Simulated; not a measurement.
# BaCdBO3F (built on the sites of a database entry of BaZnBO3F), mode at q = (0, 0, -0.5) of 59.3i cm⁻¹, pattern of space group no. 6: energy from the parent against largest atomic shift, fitted and tested on a withheld row

System: BaCdBO3F (built on the sites of a database entry of BaZnBO3F), mode at q = (0, 0, -0.5) of 59.3i cm⁻¹, pattern of space group no. 6, 2 Ba, 2 Cd, 2 B, 6 O and 2 F in the cell. Cell as run: a = 5.188, b = 5.188, c = 8.838 Å, angles 90.0, 90.0, 60.0°, 14 atoms. From the study “BaCdBO3F (built on the sites of a database entry of BaZnBO3F): a soft mode frozen in”.

Method: DFT PBEsol, scalar-relativistic, plane waves, PAW. Settings shared by all rows: cutoff 420 eV. How so shallow a well moves with the k mesh was not tested. Each path keeps the symmetry of its pattern, so a lower phase may lie along a pattern not tried. The q mesh stands for a supercell only 8.8 Å across, so branches between the solved wavevectors are rough. Spin-orbit coupling is left out, which can matter for the heavy elements here. The starting cell was built on a prototype and not taken from a measurement, so the phase need not exist.

Results; the value marked ? is withheld:

| largest atomic shift (Å) | energy from the parent (meV/atom) |
| --- | --- |
| 0 | 0.00 |
| 0.04 | -0.04 |
| 0.08 | -0.14 |
| 0.14 | -0.39 |
| 0.22 | ? |
| 0.32 | -0.48 |
| 0.45 | 2.73 |
| 0.6 | 14.83 |

Q: What energy from the parent should the row at largest atomic shift = 0.22 Å hold? Fit a suitable law to the other rows.

**Law.** Measured from the parent, where it is zero, the energy is expanded in even powers of the amplitude, as for a mode whose two signs are alike. In symbols, E = c2 u² + c4 u⁴ + c6 u⁶, with energy from the parent in meV/atom.

**Fit.** Least squares on 6 rows gives c2 = -23.6734, c4 = 187.682 and c6 = -20.8133.

| largest atomic shift (Å) | computed | fit | computed − fit |
| --- | --- | --- | --- |
| 0.04 | -0.04 | -0.037 | -0.003 |
| 0.08 | -0.14 | -0.144 | 0.004 |
| 0.14 | -0.39 | -0.392 | 0.002 |
| 0.32 | -0.48 | -0.479 | -0.001 |
| 0.45 | 2.73 | 2.729 | 0.001 |
| 0.6 | 14.83 | 14.830 | 0.000 |

The quadratic term is negative, so the parent is unstable along this mode; the fit's minimum lies at u = 0.252 Å, 0.752 meV/atom down.

**Prediction.** At largest atomic shift = 0.22 Å the law predicts -0.708 meV/atom. The computed value is -0.71 meV/atom, within one unit of its last digit of the prediction. The row lies between fitted rows, so this is an interpolation. The miss is of the size of the rounding of the printed values.

Wall times in the study that this comes from, which may hold more runs than are used here (PBEsol, BaCdBO3F, cutoff 420 eV), all on 8 threads of Intel Xeon 6975P-C (Granite Rapids), shared host:

| run | atoms | k-mesh | q-mesh | runs | wall time |
| --- | --- | --- | --- | --- | --- |
| SCF | 7 | 6×6×4 | – | 1 | 0.87 s |
| cell relaxation | 7 | 6×6×4 | – | 3 | 3.4 to 5.3 s each |
| DFPT phonons | 7 | 6×6×4 | – | 1 | 40 s |
| DFPT phonons | 7 | 6×6×4 | 2×2×2 | 1 | 1.7 min |
| SCF | 14 | 4×4×4 | – | 8 | 2.3 to 2.8 s each |
| cell relaxation | 14 | 4×4×4 | – | 1 | 42 s |
| SCF | 14 | 6×6×2 | – | 8 | 1.9 to 5.8 s each |

[Hosts, paths, dates, database ids (printed as entryN), source tags and the programs' standing remarks are cut or masked in the printed files.]
